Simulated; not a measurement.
Computed results, one entry a study.

## The stack of 1T-HfS2 under 1T-ZrS2, shifted by a third of the diagonal under a gate

The cell holds 6 atoms: 4 S, 1 Hf and 1 Zr. Cell: a = 3.585 Å, b = 3.585 Å, c = 48.135 Å, α = 90.0°, β = 90.0°, γ = 120.0°. Regions: layer 1: 1T-HfS2, 3 atoms (2 S and 1 Hf); layer 2: 1T-ZrS2, 3 atoms (2 S and 1 Zr). Vacuum lies along c.

```
method                                      : plane-wave DFT, LDA, built-in PAW (and 1 further level or step)
program                                     : unnamed code
settings of one run                         : cutoff 420 eV, 36×36×1 k-mesh, Fermi-Dirac occupations, smearing width 0.05 eV, 2 layers, stack of 1T-HfS2 under 1T-ZrS2, shifted by a third of the diagonal, gates one, above, added electrons 0, distance from the layer to a gate 5 Å
cost                                        : 11 runs, 21 min in all on 4 threads of Arm Neoverse V2, shared host (the runs of this entry)
notes                                       : The program’s warnings: xc potential rough in thin density. Spin-orbit coupling is left out, which matters for the bands of elements this heavy.
gap with uncharged gates                    : 0.765 eV
gate voltage at 11×10¹³ holes per cm²       : -8.83 V
gate voltage at 6×10¹³ electrons per cm²    : +4.83 V
total capacitance near 9×10¹³ holes per cm² : 2.10 µF/cm²
```

Putting 11×10¹³ holes per cm² on the layer takes -8.83 V on the gate; how far the Fermi level moves against the bands is taken for single layers without spin and with an even electron count alone. Between the first holes and the first electrons the voltage runs over 2.97 V: the drop across the plates for that charge, plus the way of the Fermi level through the region of the 0.77 eV gap. The zero of the voltage lies where the smearing puts the uncharged Fermi level.

[Logs are printed without paths, hosts, clocks, repeated set-up lines and the standing remarks that a program may print on its own settings, such as how far it seeks lower states.]

[Hosts, paths, dates, database ids (printed as entryN), source tags and the programs' standing remarks are cut or masked in the printed files.]

[Maps of the electrostatic potential energy from the program leave out the sawtooth potential of an applied field or a dipole correction, so their vacuum need not be flat; planar profiles and work functions include it.]
